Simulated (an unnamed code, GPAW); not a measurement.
# Screening of a field by OH/Ti(0001), part 2 of 3

Aim: the dipole that a field along the normal induces in OH/Ti(0001).

GPAW 26.7.0 and the unnamed code; unnamed-code plane waves; slab in vacuum with a dipole correction, relaxation (the session's first sound run).

So far: The structure; Relaxing the atoms.

## 2. Relaxing the atoms (continued)

The valence density, planar mean oscillates, so the rows of the table below give means over windows of 2.34 Å about each position, cut where the curve ends. Its maxima inside the range that stand out by 2 % of the span (Å: e/Å³): 7.9: 1.47, 10.3: 1.49, 12.7: 1.49, 15.0: 1.45, 16.1: 0.527. Its minima: 9.2: 0.191, 11.5: 0.181, 13.9: 0.215, 15.9: 0.428.

Table of valence density, planar mean by z; means over each step:

```
z (Å)  valence density, planar mean (e/Å³)
 1.17                                    0
 3.51                               1.8e-4
 5.85                               0.0252
 8.19                                0.671
10.53                                0.677
12.87                                0.686
15.21                                0.766
17.55                               0.0948
19.89                               3.0e-4
22.23                               6.0e-6
```

The relaxation lowered the energy of the cell by 0.708 eV.

## 3. The slab's potential

The work function is the vacuum plateau of the electrostatic potential less the Fermi level; a dipole layer lets the two faces have plateaus of their own.

This step: GPAW, PAW setups; slab in vacuum (GPAW 26.7.0).

Contents of run.py:

```python
import json
import numpy as np
from ase import Atoms
from gpaw import GPAW, PW

slab = Atoms(
    ['Ti', 'Ti', 'Ti', 'Ti', 'Ti', 'Ti', 'Ti', 'Ti', 'Ti', 'Ti', 'Ti', 'Ti', 'Ti', 'Ti', 'Ti', 'Ti', 'O', 'O', 'H', 'H'],
    positions=[
        [2.95000, 1.70318, 8.00000],
        [0.00000, 0.00000, 10.34230],
        [2.95000, 1.74859, 12.77651],
        [0.00000, -0.01810, 14.88293],
        [4.42500, 4.25796, 8.00000],
        [1.47500, 2.55477, 10.34230],
        [4.42500, 4.23576, 12.69543],
        [1.47500, 2.62838, 15.07201],
        [5.90000, 1.70318, 8.00000],
        [2.95000, 0.00000, 10.34230],
        [5.90000, 1.74859, 12.77651],
        [2.95000, -0.01810, 14.88293],
        [7.37500, 4.25796, 8.00000],
        [4.42500, 2.55477, 10.34230],
        [7.37500, 4.23576, 12.69543],
        [4.42500, 2.62838, 15.07201],
        [2.95000, 1.55501, 16.23670],
        [5.90000, 1.55501, 16.23670],
        [2.95000, 1.41469, 17.19973],
        [5.90000, 1.41469, 17.19973]],
    cell=[[5.9, 0.0, 0.0], [2.95, 5.10955, 0.0], [0.0, 0.0, 25.49242]],
    pbc=[True, True, False])

slab.calc = GPAW(mode=PW(500), xc='PBE', kpts={'size': (6, 6, 1), 'gamma': True},
                 occupations={'name': 'fermi-dirac', 'width': 0.1}, nbands='160%',
                 convergence={'density': 1e-05}, maxiter=200,
                 poissonsolver={'dipolelayer': 'xy'},
                 symmetry={'tolerance': 1e-3}, txt='slab.txt')
result = {}
energy = slab.get_potential_energy()
fermi = slab.calc.get_fermi_level()
v = slab.calc.get_electrostatic_potential().mean((0, 1)) - fermi
n = slab.calc.get_pseudo_density().mean((0, 1))
L = slab.cell[2, 2]
z = np.arange(len(v)) * L / len(v)
low, high = slab.positions[:, 2].min(), slab.positions[:, 2].max()
below, above = np.interp([low - 5.8, high + 5.8], z, v)
slopes = [np.interp(x, z, np.gradient(v, z)) for x in (low - 5.8, high + 5.8)]
eps = np.array([[slab.calc.get_eigenvalues(k, s) for k in range(len(slab.calc.get_ibz_k_points()))]
                for s in range(slab.calc.get_number_of_spins())]) - fermi
top, bottom = eps[eps < 0].max(), eps[eps > 0].min()
dipole = slab.get_dipole_moment()[2]
print(f'energy {energy:.4f} eV, Fermi level {fermi:.4f} eV, dipole {dipole:.5f} e A')
print(f'potential 5.8 A off the faces, from the Fermi level: lower {below:.4f} eV, upper {above:.4f} eV')
print(f'slope of the potential there: lower {slopes[0]:.5f}, upper {slopes[1]:.5f} eV/A')
print(f'nearest levels on the mesh: {top:.4f} and {bottom:.4f} eV')
print('magnetic moment', round(slab.get_magnetic_moment(), 3))
result.update(energy=energy, fermi=fermi, dipole=dipole, below=below, above=above, slopes=slopes, edges=[top, bottom],
              z=z.tolist(), v=v.tolist(), n=n.tolist(), positions=slab.positions.tolist(),
              forces=slab.get_forces(apply_constraint=False).tolist(), moments=slab.get_magnetic_moments().tolist())
json.dump(result, open('result.json', 'w'))
```

Launch:

```
OMP_NUM_THREADS=1 OPENBLAS_NUM_THREADS=1 python run.py
```

Numbers of over 12 decimals in the logs are rounded to 6 here.

Log:

```text
energy -124.5901 eV, Fermi level 1.3783 eV, dipole 0.36223 e A
potential 5.8 A off the faces, from the Fermi level: lower 4.4220 eV, upper 2.2456 eV
slope of the potential there: lower -0.00016, upper 0.00044 eV/A
nearest levels on the mesh: -0.0009 and 0.0088 eV
magnetic moment 0.0
```

This step gave:

```yaml
dipole_along_the_normal: 0.3622 e·Å
levels_nearest_the_fermi_level_on_the_mesh: -9.14e-4, 0.008795 eV from the Fermi level
upper_work_function: 2.246 eV
lower_work_function: 4.422 eV
```

The electrostatic potential energy of an electron (without an applied field's), less the Fermi level, planar mean oscillates, so the rows of the table below give means over windows of 2.36 Å about each position, cut where the curve ends. Its maxima inside the range that stand out by 2 % of the span (Å: eV): 1.5: 4.42, 9.2: -0.186, 11.5: -0.132, 13.9: -0.912, 15.9: -4.54. Its minima: 8.0: -19.6, 10.4: -19.4, 12.7: -19.3, 15.0: -19.3, 16.1: -5.52.

The electrostatic potential energy of an electron (without an applied field's), less the Fermi level, planar mean by z; means over each step:

```
z (Å)  electrostatic potential energy of an electron (without an applied field's), less the Fermi level, planar mean (eV)
 1.18                                                                                                                4.33
 3.54                                                                                                                4.42
 5.90                                                                                                                3.18
 8.26                                                                                                               -8.38
10.62                                                                                                               -8.19
12.98                                                                                                               -8.40
15.34                                                                                                               -9.64
17.70                                                                                                                1.43
20.06                                                                                                                2.23
22.42                                                                                                                2.25
24.78                                                                                                                2.31
```

The pseudo valence density, planar mean oscillates, so the rows of the table below give means over windows of 2.27 Å about each position, cut where the curve ends. Its maxima inside the range that stand out by 2 % of the span (Å: e/Å³): 7.9: 1.59, 10.4: 1.61, 12.7: 1.56, 14.9: 1.54, 16.2: 0.534. Its minima: 9.3: 0.193, 11.5: 0.180, 13.8: 0.217, 15.9: 0.428.

Table of pseudo valence density, planar mean by z; means over each step:

z (Å), pseudo valence density, planar mean (e/Å³) and a bar:
```
     3.41       0.00 
     5.68       0.02 #
     7.95       0.68 ############################
    10.22       0.69 #############################
    12.49       0.69 #############################
    14.76       0.73 ##############################
    17.03       0.20 ########
    19.30       0.00 
    21.57       0.00
```

Force by atom:

```
atom  x (eV/Å)  y (eV/Å)  z (eV/Å)   size
 Ti1     0.000    -0.023     0.582  0.583
 Ti2     0.000     0.063    -0.682  0.685
 Ti3     0.000    -0.006    -0.005  0.007
 Ti4     0.000    -0.034    -0.011  0.036
 Ti5     0.000     0.022     0.559  0.560
 Ti6     0.000    -0.059    -0.493  0.497
 Ti7     0.000     0.005    -0.007  0.008
 Ti8     0.000     0.012     0.007  0.013
 Ti9     0.000    -0.023     0.582  0.583
Ti10     0.000     0.063    -0.682  0.685
Ti11     0.000    -0.006    -0.005  0.007
Ti12     0.000    -0.034    -0.011  0.036
Ti13     0.000     0.022     0.559  0.560
Ti14     0.000    -0.059    -0.493  0.497
Ti15     0.000     0.005    -0.007  0.008
Ti16     0.000     0.012     0.007  0.013
 O17     0.000     0.053    -0.155  0.164
 O18     0.000     0.053    -0.155  0.164
 H19     0.000    -0.031     0.192  0.195
 H20     0.000    -0.031     0.192  0.195
```

The potential is flat to 4.4e-4 eV/Å where it is read, so the vacuum is wide enough. The geometry is the other program's minimum; here the largest force on a free atom is 0.19 eV/Å.

## 4. In a field

A uniform field along the normal polarises the slab; the atoms stay fixed, so this is the electronic response alone.

Edit run.py of step 3 so:

```diff
@@ -4,2 +4,3 @@
 from gpaw import GPAW, PW
+from gpaw.external import ConstantElectricField
 
@@ -35,2 +36,3 @@
                  poissonsolver={'dipolelayer': 'xy'},
+                 external=ConstantElectricField(-0.2, [0, 0, 1]),
                  symmetry={'tolerance': 1e-3}, txt='slab.txt')
```

Log:

```text
energy -124.5582 eV, Fermi level 1.4553 eV, dipole -0.05683 e A
potential 5.8 A off the faces, from the Fermi level: lower 3.0185 eV, upper 3.3588 eV
slope of the potential there: lower -0.00006, upper 0.00111 eV/A
nearest levels on the mesh: -0.0009 and 0.0058 eV
magnetic moment 0.0
```

This step gave:

```
dipole along the normal                                         : -0.05683 e·Å
levels nearest the Fermi level on the mesh                      : -9.00e-4, 0.005833 eV from the Fermi level
potential below the slab, the applied field's own ramp left out : 3.018 eV from the Fermi level
potential above the slab, the applied field's own ramp left out : 3.359 eV from the Fermi level
```

Table of electrostatic potential energy of an electron (without an applied field's), less the Fermi level, planar mean by z:

z (Å), electrostatic potential energy of an electron (without an applied field's), less the Fermi level, planar mean (eV) and a bar from the least value:
```
      0.0        3.2 ##############################
      0.5        3.0 ##############################
      1.0        3.0 ##############################
      1.5        3.0 ##############################
      2.0        3.0 ##############################
      2.5        3.0 ##############################
      3.0        3.0 ##############################
      3.5        3.0 ##############################
      4.0        3.0 ##############################
      4.5        3.0 ##############################
      5.0        3.0 #############################
      5.5        2.8 #############################
      6.0        2.4 #############################
      6.5        1.3 ###########################
      7.0       -1.9 #######################
      7.5      -10.5 #############
      8.0      -20.5 
      8.5       -9.7 ##############
      9.0       -1.5 ########################
      9.5       -2.8 ######################
     10.0      -13.8 ########
     10.5      -18.4 ###
     11.0       -5.6 ###################
     11.5       -0.4 #########################
     12.0       -4.0 #####################
     12.5      -16.2 #####
     13.0      -15.3 #######
     13.5       -3.2 ######################
     14.0       -1.1 ########################
     14.5       -9.4 ##############
     15.0      -18.8 ##
     15.5       -9.0 ##############
     16.0       -4.1 #####################
     16.5       -1.2 ########################
     17.0        1.9 ############################
     17.5        2.3 #############################
     18.0        3.0 ##############################
     18.5        3.2 ##############################
     19.0        3.3 ##############################
     19.5        3.3 ##############################
     20.0        3.3 ##############################
     20.5        3.3 ##############################
     21.0        3.4 ##############################
     21.5        3.4 ##############################
     22.0        3.4 ##############################
     22.5        3.4 ##############################
     23.0        3.4 ##############################
     23.5        3.4 ##############################
     24.0        3.4 ##############################
     24.5        3.4 ##############################
     25.0        3.4 ##############################
```

Force by atom:

```
atom  x (eV/Å)  y (eV/Å)  z (eV/Å)   size
 Ti1     0.000    -0.023     0.582  0.583
 Ti2     0.000     0.062    -0.681  0.684
 Ti3     0.000    -0.004    -0.008  0.009
 Ti4     0.000    -0.038     0.000  0.038
 Ti5     0.000     0.022     0.559  0.559
 Ti6     0.000    -0.059    -0.492  0.496
 Ti7     0.000     0.005    -0.007  0.009
 Ti8     0.000     0.013     0.009  0.016
 Ti9     0.000    -0.023     0.582  0.583
Ti10     0.000     0.063    -0.681  0.684
Ti11     0.000    -0.004    -0.008  0.009
Ti12     0.000    -0.038     0.000  0.038
Ti13     0.000     0.022     0.559  0.559
Ti14     0.000    -0.059    -0.492  0.496
Ti15     0.000     0.005    -0.007  0.009
Ti16     0.000     0.013     0.009  0.016
 O17    -0.001     0.058    -0.160  0.170
 O18    -0.001     0.058    -0.160  0.170
 H19     0.000    -0.036     0.186  0.189
 H20     0.000    -0.036     0.186  0.189
```

The dipole is now -0.0568 e Å, against 0.36 in the run without a field.

## 5. Field on

Edit run.py of step 4 so:

```diff
@@ -36,3 +36,3 @@
                  poissonsolver={'dipolelayer': 'xy'},
-                 external=ConstantElectricField(-0.2, [0, 0, 1]),
+                 external=ConstantElectricField(-0.1, [0, 0, 1]),
                  symmetry={'tolerance': 1e-3}, txt='slab.txt')
```

Log:

```text
energy -124.5637 eV, Fermi level 1.4213 eV, dipole 0.15517 e A
potential 5.8 A off the faces, from the Fermi level: lower 3.7188 eV, upper 2.7870 eV
slope of the potential there: lower -0.00010, upper 0.00060 eV/A
nearest levels on the mesh: -0.0010 and 0.0075 eV
magnetic moment 0.0
```

This step gave:

- dipole along the normal: 0.1552 e·Å
- levels nearest the Fermi level on the mesh: -0.001010, 0.007470 eV from the Fermi level
- potential below the slab, the applied field's own ramp left out: 3.719 eV from the Fermi level
- potential above the slab, the applied field's own ramp left out: 2.787 eV from the Fermi level

The electrostatic potential energy of an electron (without an applied field's), less the Fermi level, planar mean oscillates, so the rows of the table below give means over windows of 1 Å about each position, cut where the curve ends. Its maxima inside the range that stand out by 2 % of the span (Å: eV): 9.2: -0.546, 11.5: -0.255, 13.9: -0.798, 15.9: -4.23. Its minima: 8.0: -20.1, 10.4: -19.6, 12.7: -19.3, 15.0: -19.1, 16.1: -5.17.

The electrostatic potential energy of an electron (without an applied field's), less the Fermi level, planar mean by z; means over each step:

```
z (Å)  electrostatic potential energy of an electron (without an applied field's), less the Fermi level, planar mean (eV)
    0                                                                                                                3.54
    1                                                                                                                3.72
    2                                                                                                                3.72
    3                                                                                                                3.72
    4                                                                                                                3.71
    5                                                                                                                3.64
    6                                                                                                                2.97
    7                                                                                                               -2.23
    8                                                                                                               -15.9
    9                                                                                                               -2.68
   10                                                                                                               -12.6
   11                                                                                                               -6.94
   12                                                                                                               -5.53
   13                                                                                                               -13.4
   14                                                                                                               -2.98
   15                                                                                                               -15.2
   16                                                                                                               -4.92
   17                                                                                                                1.05
   18                                                                                                                2.38
   19                                                                                                                2.72
   20                                                                                                                2.77
   21                                                                                                                2.78
   22                                                                                                                2.79
   23                                                                                                                2.79
   24                                                                                                                2.79
   25                                                                                                                2.84
```

Force by atom:

```
atom  x (eV/Å)  y (eV/Å)  z (eV/Å)   size
 Ti1     0.000    -0.023     0.581  0.581
 Ti2     0.000     0.063    -0.683  0.685
 Ti3     0.000    -0.005    -0.007  0.008
 Ti4     0.000    -0.036    -0.007  0.037
 Ti5     0.000     0.022     0.558  0.558
 Ti6     0.000    -0.059    -0.494  0.497
 Ti7     0.000     0.005    -0.007  0.009
 Ti8     0.000     0.013     0.007  0.014
 Ti9     0.000    -0.023     0.581  0.581
Ti10     0.000     0.063    -0.683  0.685
Ti11     0.000    -0.005    -0.007  0.008
Ti12     0.000    -0.036    -0.007  0.037
Ti13     0.000     0.022     0.558  0.558
Ti14     0.000    -0.059    -0.494  0.497
Ti15     0.000     0.005    -0.007  0.009
Ti16     0.000     0.013     0.007  0.014
 O17    -0.001     0.056    -0.156  0.166
 O18    -0.001     0.056    -0.156  0.166
 H19     0.000    -0.034     0.188  0.191
 H20     0.000    -0.034     0.188  0.191
```

The dipole is now 0.155 e Å, against 0.36 in the run without a field.

## 6. Field on

Edit run.py of step 5 so:

```diff
@@ -36,3 +36,3 @@
                  poissonsolver={'dipolelayer': 'xy'},
-                 external=ConstantElectricField(-0.1, [0, 0, 1]),
+                 external=ConstantElectricField(-0.05, [0, 0, 1]),
                  symmetry={'tolerance': 1e-3}, txt='slab.txt')
```

Log:

```text
energy -124.5743 eV, Fermi level 1.4007 eV, dipole 0.25922 e A
potential 5.8 A off the faces, from the Fermi level: lower 4.0696 eV, upper 2.5133 eV
slope of the potential there: lower -0.00012, upper 0.00050 eV/A
nearest levels on the mesh: -0.0008 and 0.0080 eV
magnetic moment 0.0
```

## 7. In a field

Edit run.py of step 6 so:

```diff
@@ -36,3 +36,3 @@
                  poissonsolver={'dipolelayer': 'xy'},
-                 external=ConstantElectricField(-0.05, [0, 0, 1]),
+                 external=ConstantElectricField(0.05, [0, 0, 1]),
                  symmetry={'tolerance': 1e-3}, txt='slab.txt')
```

Log:

```text
energy -124.6111 eV, Fermi level 1.3544 eV, dipole 0.46522 e A
potential 5.8 A off the faces, from the Fermi level: lower 4.7751 eV, upper 1.9824 eV
slope of the potential there: lower -0.00020, upper 0.00040 eV/A
nearest levels on the mesh: -0.0010 and 0.0094 eV
magnetic moment 0.0
```

(Continued in part 3 of 3.)

[Logs are printed without paths, hosts, clocks, repeated set-up lines and the standing remarks that a program may print on its own settings, such as how far it seeks lower states.]

[Hosts, paths, dates, database ids (printed as entryN), source tags and the programs' standing remarks are cut or masked in the printed files.]
